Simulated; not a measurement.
# Ge(111) slab, H on both faces (54 atoms): from LDA to hybrid functionals, part 2 of 3

What does exact exchange change in Ge(111) slab, H on both faces (54 atoms)?

Kohn-Sham DFT, PBE, PAW (set soft_2), plane waves.

The cell: 36 Ge and 18 H. The Brillouin zone is sampled at Γ only, in a cell whose shortest periodic width is 10 Å.

So far. Step 3 (Functional HSE06): Forces differ from the reference by 64 meV/Å r.m.s., 17 % of their size; the gap by +0.82 eV. It took 5.4 min and 20 cycles; the reference's time can't be set against it, since the two runs asked for unlike analyses.

## Step 4: Functional r2SCAN (500 eV)

The meta-GGA r2SCAN uses the kinetic energy density as well as the density and its gradient. Besides, the cutoff goes from 420 to 500 eV.

This step: Kohn-Sham DFT, r2SCAN, PAW (set soft_2), plane waves.

File input.yaml:

```yaml
crystal:
  lattice:
    - [12.00243, 0.0, 0.0]
    - [-6.00122, 10.39441, 0.0]
    - [0.0, 0.0, 19.14331]
  atoms:
    [... the 54 atom lines of step 2 ...]
kpoints:
  mp_grid: { grid: [1, 1, 1] }
hamiltonian:
  xc: r2scan
scf:
  occupations: { method: gaussian, width: 0.05 }
output:
  forces: true
  populations: true
  dos:
    method: { smearing: { sigma: 0.08 } }
    de: 0.1
    projected:
      site_lists:
        Ge: [Ge]
        H: [H]
        slab: [0, 1, 2, 3, 4, 5, 6, 7, 8, 9, 10, 11, 12, 13, 14, 15, 16, 17, 18, 19, 20, 21, 22, 23, 24, 25, 26, 27, 28, 29, 30, 31, 32, 33, 34, 35]
        hydrogen: [36, 37, 38, 39, 40, 41, 42, 43, 44, 45, 46, 47, 48, 49, 50, 51, 52, 53]
  eigenvalues: true
```

Launch:

```
$ dft run input.yaml --threads 4 --pin off --max-ram 8192MiB --backend cpu --events-out ev --progress --plain --runs-dir out
```

Numbers of over 12 decimals in the logs are rounded to 6 here.

What it wrote:

```text
[...]
Crystal: 54 atoms, lattice volume = 2388.284 Å³
Basis set: ecut = 500 eV, 60657 PW (Γ), exchange–correlation on 360×360×576 points (64 copies of the dense FFT grid, shifted against one another)
Bands: 315, of which v1, the nominal top of the filled ones, is band 261 counted from 1 (260 counted from 0)
Symmetry: 1 space group operations
[...]
k-points: 1
[...]
SCF iter   1: F=—  HF=-155180.175076 eV  |F-HF|=—  |Δ(HF+E_count)|=         —  Δρ=5.63e-3  dr2=4.49e-1  dr2_τ=1.59e-1  ethr=1.77e-3  ⟨swp⟩=6.0  Hψ=1166  notcnv=0  defer=18
[...]
SCF iter   8: F=—  HF=-155180.141370 eV  |F-HF|=—  |Δ(HF+E_count)|=   2.65e-4  Δρ=3.90e-6  dr2=2.96e-7  dr2_τ=7.92e-9  ethr=9.22e-10  ⟨swp⟩=4.0  Hψ=647  notcnv=0  defer=46
SCF iter   9: F=-155180.141371 eV  HF=-155180.141371 eV  |F-HF|=3.50e-8  |Δ(HF+E_count)|=   8.20e-7  Δρ=1.13e-6  dr2=9.06e-8  dr2_τ=5.09e-10  ethr=1.92e-11  ⟨swp⟩=16.0  Hψ=1921  notcnv=0
SCF 1 converged in 9 iterations: F = -155180.141371 eV  dr2 = 9.06e-8
[...]
SCF converged after 9 iterations
Free energy (F): -155180.141371 eV
[...]
Internal energy: -155180.141371 eV  (E = F + TS)
E sigma→0 (E₀):  -155180.141371 eV
Fermi energy:    0.536905 eV
[...]
Σ components = -155180.141371   (vs F -155180.141371, Δ=0.00e0)
--- Forces (eV/Å), atoms counted from 1 ---
  atom   1  Ge     0.10241397     0.55376024     0.39505322
  atom   2  Ge    -0.33528543    -0.24014880     0.03876338
  atom   3  Ge     0.18535288    -0.00664161    -1.10448299
  atom   4  Ge    -0.21285020    -0.07598097    -0.13015240
[...]
atom  54  H     -0.00062673     0.02039736     0.55798348
  max |Σ_I F_I| component: 2.72e-5 eV/Å
--- Band table (eV) ---
[...]
--- Löwdin populations: 54 sites ---
  site symbol       q [e]
     0     Ge     13.9857
     1     Ge     13.9031
     2     Ge     13.9031
[...]
53      H      1.0241
  spilling = 0.002870 (of n_electrons = 522.000000)
```

It took 63 s on 4 threads of Arm Neoverse V2, shared host; peak memory 6.2 GiB.

Forces differ from the reference by 83 meV/Å r.m.s., 22 % of their size; the gap by +0.32 eV. It took 63 s and 9 cycles; the reference's time can't be set against it, since the two runs asked for unlike analyses.

## Step 5: Functional LDA

LDA has no gradient correction and tends to overbind.

This step: Kohn-Sham DFT, LDA, PAW (set soft_2), plane waves.

Changes to input.yaml since step 4:

```diff
@@ -10,3 +10,3 @@
 hamiltonian:
-  xc: r2scan
+  xc: lda
 scf:
```

What it wrote:

```text
[...]
Crystal: 54 atoms, lattice volume = 2388.284 Å³
Basis set: ecut = 420 eV, 46521 PW (Γ)
Bands: 315, of which v1, the nominal top of the filled ones, is band 261 counted from 1 (260 counted from 0)
Symmetry: 1 space group operations
[...]
k-points: 1
[...]
SCF iter   1: F=—  HF=-152033.215553 eV  |F-HF|=—  |Δ(HF+E_count)|=         —  Δρ=5.69e-3  dr2=1.18e0  ethr=1.77e-3  ⟨swp⟩=6.0  Hψ=1139  notcnv=0  defer=14
[...]
SCF iter   8: F=—  HF=-152032.850716 eV  |F-HF|=—  |Δ(HF+E_count)|=   6.77e-4  Δρ=5.17e-6  dr2=2.81e-6  ethr=1.75e-9  ⟨swp⟩=2.0  Hψ=388  notcnv=0  defer=46
SCF iter   9: F=-152032.850716 eV  HF=-152032.850716 eV  |F-HF|=1.35e-8  |Δ(HF+E_count)|=   2.53e-7  Δρ=1.80e-6  dr2=9.18e-8  ethr=1.92e-11  ⟨swp⟩=12.0  Hψ=1486  notcnv=0
SCF 1 converged in 9 iterations: F = -152032.850716 eV  dr2 = 9.18e-8
[...]
SCF converged after 9 iterations
Free energy (F): -152032.850716 eV
[...]
Internal energy: -152032.850716 eV  (E = F + TS)
E sigma→0 (E₀):  -152032.850716 eV
Fermi energy:    0.311128 eV
[...]
Σ components = -152032.850716   (vs F -152032.850716, Δ=0.00e0)
--- Forces (eV/Å), atoms counted from 1 ---
  atom   1  Ge     0.09536555     0.51181977     0.40219308
  atom   2  Ge    -0.30612945    -0.22220575     0.31873761
  atom   3  Ge     0.16135803    -0.01769301    -1.34868994
  atom   4  Ge    -0.19936392    -0.07167565    -0.15805649
[...]
atom  54  H     -0.00291205     0.01809471     0.64831676
  max |Σ_I F_I| component: 3.81e-4 eV/Å
--- Band table (eV) ---
[...]
--- Löwdin populations: 54 sites ---
  site symbol       q [e]
     0     Ge     13.9833
     1     Ge     13.9477
     2     Ge     13.9482
[...]
53      H      0.9958
  spilling = 0.002413 (of n_electrons = 522.000000)
```

Wall time 20 s (4 threads); peak memory 2.1 GiB.

Forces differ from the reference by 100 meV/Å r.m.s., 27 % of their size; the gap by -0.15 eV.

## Step 6: Functional PBE0

PBE0 mixes in a quarter of exact exchange at all ranges.

This step: Kohn-Sham DFT, PBE0, PAW (set soft_2), plane waves.

Changes to input.yaml since step 5:

```diff
@@ -10,3 +10,3 @@
 hamiltonian:
-  xc: lda
+  xc: pbe0
 scf:
```

What it wrote:

```text
[...]
Crystal: 54 atoms, lattice volume = 2388.284 Å³
Basis set: ecut = 420 eV, 46521 PW (Γ), exchange–correlation on 162×162×256 points (8 copies of the dense FFT grid, shifted against one another)
Bands: 315, of which v1, the nominal top of the filled ones, is band 261 counted from 1 (260 counted from 0)
Symmetry: 1 space group operations
[...]
k-points: 1
[...]
SCF iter   1: F=—  HF=-154893.195150 eV  |F-HF|=—  |Δ(HF+E_count)|=         —  Δρ=2.79e-3  dr2=2.01e-1  ethr=1.77e-3  ⟨swp⟩=19.0  Hψ=1416  notcnv=0
[...]
SCF iter   7: F=-154893.184742 eV  HF=-154893.184739 eV  |F-HF|=2.84e-6  |Δ(HF+E_count)|=   9.32e-6  Δρ=2.30e-5  dr2=1.11e-5  ethr=1.28e-8  ⟨swp⟩=4.0  Hψ=663  notcnv=0  defer=2
SCF 1 stopped early in 7 iterations: F = -154893.184742 eV  dr2 = 1.11e-5
[...]
Frozen-core exchange: fock
SCF iter   1: F=—  HF=-154926.541965 eV  |F-HF|=—  |Δ(HF+E_count)|=         —  Δρ=6.80e-3  dr2=3.65e-1  ethr=2.13e-8  ⟨swp⟩=20.0  Hψ=2141  notcnv=14
[...]
SCF iter   6: F=—  HF=-154926.462859 eV  |F-HF|=—  |Δ(HF+E_count)|=   4.46e-3  Δρ=9.46e-5  dr2=1.13e-4  ethr=1.09e-8  ⟨swp⟩=6.0  Hψ=1225  notcnv=0  defer=8
SCF iter   7: F=-154926.462807 eV  HF=-154926.462820 eV  |F-HF|=1.27e-5  |Δ(HF+E_count)|=   3.91e-5  Δρ=1.33e-5  dr2=2.77e-5  ethr=9.06e-9  ⟨swp⟩=5.0  Hψ=868  notcnv=0  defer=6
SCF 2 stopped early in 7 iterations: F = -154926.462807 eV  dr2 = 2.77e-5
[...]
hybrid outer 1: dexx = +2.423e-1 eV, tail = 7.69e-4 eV
Frozen-core exchange: fock
SCF iter   1: F=—  HF=-154926.469880 eV  |F-HF|=—  |Δ(HF+E_count)|=         —  Δρ=4.67e-5  dr2=3.98e-5  ethr=7.36e-7  ⟨swp⟩=20.0  Hψ=841  notcnv=1
[...]
SCF iter   6: F=—  HF=-154926.469909 eV  |F-HF|=—  |Δ(HF+E_count)|=   3.18e-8  Δρ=6.06e-7  dr2=1.95e-8  ethr=1.13e-11  ⟨swp⟩=5.0  Hψ=661  notcnv=0  defer=8
SCF iter   7: F=-154926.469909 eV  HF=-154926.469909 eV  |F-HF|=1.66e-8  |Δ(HF+E_count)|=   4.45e-8  Δρ=4.29e-7  dr2=1.84e-8  ethr=1.99e-12 (applied; sched 1.00e-12)  ⟨swp⟩=7.0  Hψ=859  notcnv=0
SCF 3 converged in 7 iterations: F = -154926.469909 eV  dr2 = 1.84e-8
[...]
Free energy (F): -154926.469910 eV
Frozen-core exchange: fock
[...]
Internal energy: -154926.469910 eV  (E = F + TS)
E sigma→0 (E₀):  -154926.469910 eV
Fermi energy:    0.551696 eV
[...]
Σ components = -154926.469910   (vs F -154926.469910, Δ=-2.91e-11)
--- Forces (eV/Å), atoms counted from 1 ---
  atom   1  Ge     0.10782533     0.58001043     0.39432034
  atom   2  Ge    -0.34881011    -0.24938784     0.04671169
  atom   3  Ge     0.19090633    -0.00514890    -1.14171452
  atom   4  Ge    -0.21877068    -0.08230981    -0.11775283
[...]
atom  54  H     -0.00065935     0.02045105     0.61960825
  max |Σ_I F_I| component: 3.06e-4 eV/Å
--- Band table (eV) ---
[...]
--- Löwdin populations: 54 sites ---
  site symbol       q [e]
     0     Ge     13.9884
     1     Ge     13.8956
     2     Ge     13.8951
[...]
53      H      1.0291
  spilling = 0.002864 (of n_electrons = 522.000000)
```

It took 5.6 min on 4 threads; peak memory 5.3 GiB.

Forces differ from the reference by 67 meV/Å r.m.s., 18 % of their size; the gap by +1.5 eV. It took 5.6 min and 21 cycles; the reference's time can't be set against it, since the two runs asked for unlike analyses.

## Step 7: Functional PBEsol

PBEsol restores the gradient expansion of exchange for slowly varying densities and usually gives shorter bonds in solids than PBE.

This step: Kohn-Sham DFT, PBEsol, PAW (set soft_2), plane waves.

Changes to input.yaml since step 6:

```diff
@@ -10,3 +10,3 @@
 hamiltonian:
-  xc: pbe0
+  xc: pbesol
 scf:
```

What it wrote:

```text
[...]
Crystal: 54 atoms, lattice volume = 2388.284 Å³
Basis set: ecut = 420 eV, 46521 PW (Γ), exchange–correlation on 162×162×256 points (8 copies of the dense FFT grid, shifted against one another)
Bands: 315, of which v1, the nominal top of the filled ones, is band 261 counted from 1 (260 counted from 0)
Symmetry: 1 space group operations
[...]
k-points: 1
[...]
SCF iter   1: F=—  HF=-153395.002787 eV  |F-HF|=—  |Δ(HF+E_count)|=         —  Δρ=3.81e-3  dr2=5.62e-1  ethr=1.77e-3  ⟨swp⟩=6.0  Hψ=1147  notcnv=0  defer=11
[...]
SCF iter   9: F=—  HF=-153394.840449 eV  |F-HF|=—  |Δ(HF+E_count)|=   4.97e-7  Δρ=2.07e-6  dr2=2.76e-7  ethr=2.05e-10  ⟨swp⟩=2.0  Hψ=342  notcnv=0  defer=46
SCF iter  10: F=-153394.840449 eV  HF=-153394.840449 eV  |F-HF|=8.56e-9  |Δ(HF+E_count)|=   4.85e-8  Δρ=6.64e-7  dr2=1.07e-8  ethr=1.92e-11  ⟨swp⟩=12.0  Hψ=1147  notcnv=0
SCF 1 converged in 10 iterations: F = -153394.840449 eV  dr2 = 1.07e-8
[...]
SCF converged after 10 iterations
Free energy (F): -153394.840449 eV
[...]
Internal energy: -153394.840449 eV  (E = F + TS)
E sigma→0 (E₀):  -153394.840449 eV
Fermi energy:    0.508271 eV
[...]
Σ components = -153394.840449   (vs F -153394.840449, Δ=0.00e0)
--- Forces (eV/Å), atoms counted from 1 ---
  atom   1  Ge     0.09869436     0.53460604     0.40947105
  atom   2  Ge    -0.31489148    -0.22661971     0.22151055
  atom   3  Ge     0.16456395    -0.01685299    -1.26464790
  atom   4  Ge    -0.20483805    -0.07694206    -0.15927241
[...]
atom  54  H     -0.00356526     0.01805315     0.73850227
  max |Σ_I F_I| component: 7.43e-5 eV/Å
--- Band table (eV) ---
[...]
--- Löwdin populations: 54 sites ---
  site symbol       q [e]
     0     Ge     13.9866
     1     Ge     13.9313
     2     Ge     13.9313
[...]
53      H      1.0055
  spilling = 0.002527 (of n_electrons = 522.000000)
```

Elapsed: 21 s, on 4 threads; peak memory 2.4 GiB; 80 s of CPU time.

Forces differ from the reference by 60 meV/Å r.m.s., 16 % of their size; the gap by -0.062 eV.

## Step 8: Cost against change

Each row is set against the plane-wave reference (Kohn-Sham DFT, PBE, PAW (set soft_2), plane waves; r.m.s. force component 0.371 eV/Å). Times are for 4 threads of Arm Neoverse V2, shared host. The reference's time includes grids, which some other runs skip.

| run | Δ force, r.m.s. (meV/Å) | share of r.m.s. force (%) | Δ gap (eV) | cycles | time | host memory (GiB) |
| --- | --- | --- | --- | --- | --- | --- |
| reference | - | - | - | 10 | 24 s | 2.4 |
| functional HSE06 | 63.6 | 17.1 | 0.824 | 20 | 5.4 min | 5.3 |
| functional r2SCAN (500 eV) | 82.6 | 22.2 | 0.320 | 9 | 63 s | 6.2 |
| functional LDA | 100 | 27.0 | -0.151 | 9 | 20 s | 2.1 |
| functional PBE0 | 66.8 | 18.0 | 1.53 | 21 | 5.6 min | 5.3 |
| functional PBEsol | 59.8 | 16.1 | -0.0617 | 10 | 21 s | 2.4 |

## Step 9: The reference in detail

The comparisons rest on this run, so its electronic structure is set out here.

Length of the force by element:

| element | coordination | atoms | mean length of the force (eV/Å) | spread | least | most |
| --- | --- | --- | --- | --- | --- | --- |
| Ge | all | 36 | 0.596 | 0.334 | 0.068 | 1.58 |
| H | all | 18 | 0.422 | 0.360 | 0.0369 | 1.36 |

Löwdin charges by element (they lack the spilled electrons, 0.026 e an atom on average):

| element | coordination | atoms | mean charge (e) | spread | least | most |
| --- | --- | --- | --- | --- | --- | --- |
| Ge | all | 36 | 0.051 | 0.0378 | 0.0058 | 0.0996 |
| H | all | 18 | -0.0252 | 0.0028 | -0.0297 | -0.0201 |

By region:

| region | atoms | mean length of the force (eV/Å) |
| --- | --- | --- |
| slab | 36 | 0.596 |
| hydrogen | 18 | 0.422 |

Density of states as counts of states in windows of 1 eV (from the Fermi level), total and the larger projections:

| from (eV) | to (eV) | total | slab | Ge p | Ge s | H s | hydrogen |
| --- | --- | --- | --- | --- | --- | --- | --- |
| -14 | -13 | 0.0 | 0.0 | 0.0 | 0.0 | 0.0 | 0.0 |
| -13 | -12 | 2.0 | 1.9 | 0.1 | 1.8 | 0.1 | 0.1 |
| -12 | -11 | 14.0 | 13.3 | 2.9 | 10.3 | 0.7 | 0.7 |
| -11 | -10 | 12.0 | 10.9 | 2.7 | 8.2 | 1.1 | 1.1 |
| -10 | -9 | 12.0 | 10.7 | 2.9 | 7.7 | 1.2 | 1.2 |
| -9 | -8 | 6.7 | 5.6 | 2.1 | 3.5 | 1.0 | 1.0 |
| -8 | -7 | 11.3 | 9.9 | 4.2 | 5.8 | 1.2 | 1.2 |
| -7 | -6 | 12.0 | 10.1 | 4.5 | 5.7 | 1.8 | 1.8 |
| -6 | -5 | 2.0 | 1.2 | 0.7 | 0.5 | 0.7 | 0.7 |
| -5 | -4 | 21.2 | 17.0 | 16.4 | 0.5 | 4.0 | 4.0 |
| -4 | -3 | 18.8 | 14.7 | 14.0 | 0.7 | 3.8 | 3.8 |
| -3 | -2 | 30.0 | 27.0 | 26.5 | 0.4 | 2.8 | 2.8 |
| -2 | -1 | 16.0 | 15.9 | 15.9 | 0.0 | 0.0 | 0.0 |
| -1 | 0 | 4.0 | 4.0 | 4.0 | 0.0 | 0.0 | 0.0 |
| 0 | 1 | 5.3 | 5.1 | 2.1 | 2.9 | 0.2 | 0.2 |
| 1 | 2 | 22.7 | 20.4 | 12.7 | 7.7 | 1.0 | 1.0 |
| 2 | 3 | 28.1 | 21.0 | 15.5 | 5.5 | 2.4 | 2.4 |
| 3 | 4 | 22.2 | 12.5 | 12.1 | 0.4 | 3.2 | 3.2 |

The curve was stored every 0.10 eV, coarse against its broadening of 0.08 eV, so these counts are rough.

Between -25 and -14 eV lie 360 more states.

The levels nearest the highest filled one (over half full), pooled over k-points and spins:

| level less the highest filled one (eV) | occupation |
| --- | --- |
| -1.20 | 2 |
| -1.18 | 2 |
| -0.754 | 2 |
| -0.724 | 2 |
| -0.0367 | 2 |
| 0 | 2 |
| 0.761 | 0 |
| 0.998 | 0 |
| 1.42 | 0 |
| 1.45 | 0 |
| 1.47 | 0 |
| 1.49 | 0 |

Planar average of the electrostatic potential energy along the normal, with the Fermi level as zero, after a running mean with a triangular window 4 Å wide at its base:

| height (Å) | potential energy (eV) |
| --- | --- |
| 0.0 | 3.87 |
| 0.6 | 3.87 |
| 1.0 | 3.87 |
| 1.6 | 3.87 |
| 2.2 | 3.87 |
| 2.7 | 3.87 |
| 3.3 | 3.86 |
| 3.7 | 3.83 |
| 4.3 | 3.66 |
| 4.9 | 3.27 |
| 5.4 | 2.62 |
| 6.0 | 1.02 |
| 6.6 | -1.31 |
| 7.0 | -3.23 |
| 7.6 | -5.02 |
| 8.1 | -5.27 |
| 8.7 | -4.38 |
| 9.3 | -3.24 |
| 9.7 | -3.11 |
| 10.3 | -4.07 |
| 10.9 | -5.17 |
| 11.4 | -5.24 |
| 12.0 | -3.83 |
| 12.4 | -1.98 |
| 13.0 | 0.49 |
| 13.6 | 2.31 |
| 14.1 | 3.10 |
| 14.7 | 3.59 |
| 15.3 | 3.81 |
| 15.7 | 3.86 |
| 16.3 | 3.87 |
| 16.8 | 3.87 |
| 17.3 | 3.87 |
| 17.9 | 3.87 |
| 18.4 | 3.87 |
| 19.0 | 3.87 |

Electrostatic potential energy in the ca plane at fractional y = 0.000, with atoms of Ge and H within 0.2 Å of it. With pseudopotentials it is smooth inside the atoms' cores, unlike the true potential.

Ten even steps from '0' (-26 eV) to '9' (4 eV), each cell a mean:
```
99999996352000279999999999999999999999999999
99999999987434689999999999999999999999999999
99999999999888888999888889999999999999999999
99999999999998778998877778999999999999999999
99999999999988788998877788999999999999999999
99999999998767789999988889999999999999999999
99999999885101479999999999999999999999999999
99999994032000068999999999999999999999999999
99999996353000168999999999999999999999999999
99999999987534689999999999999999999999999999
99999999999888889999888889999999999999999999
99999999999988788998877778999999999999999999
99999999999988888999877788999999999999999999
99999999998777889999988889999999999999999999
99999998885201589999999999999999999999999999
99999994031000168999999999999999999999999999
99999996352000278999999999999999999999999999
99999999987423689999999999999999999999999999
99999999999888888999888889999999999999999999
99999999999988778998877778999999999999999999
99999999999988888998877788999999999999999999
99999999998777889999988889999999999999999999
99999999885101489999999999999999999999999999
99999994131000168999999999999999999999999999
```
Columns run along c (16.0 Å, from fractional 0.16 to 1.00 of the cell; values clipped at the 3rd and 97th percentile), rows up along a (12.0 Å). Atoms in or near the plane, at fractional coordinates: Ge at (0.39, 0.67), Ge at (0.39, 0.00), Ge at (0.39, 0.33), H at (0.31, 0.67), H at (0.31, 0.00), H at (0.31, 0.34).

[end of part 2 of 3]

[Logs are printed without paths, hosts, clocks, repeated set-up lines and the standing remarks that a program may print on its own settings, such as how far it seeks lower states.]

[Hosts, paths, dates, database ids (printed as entryN), source tags and the programs' standing remarks are cut or masked in the printed files.]
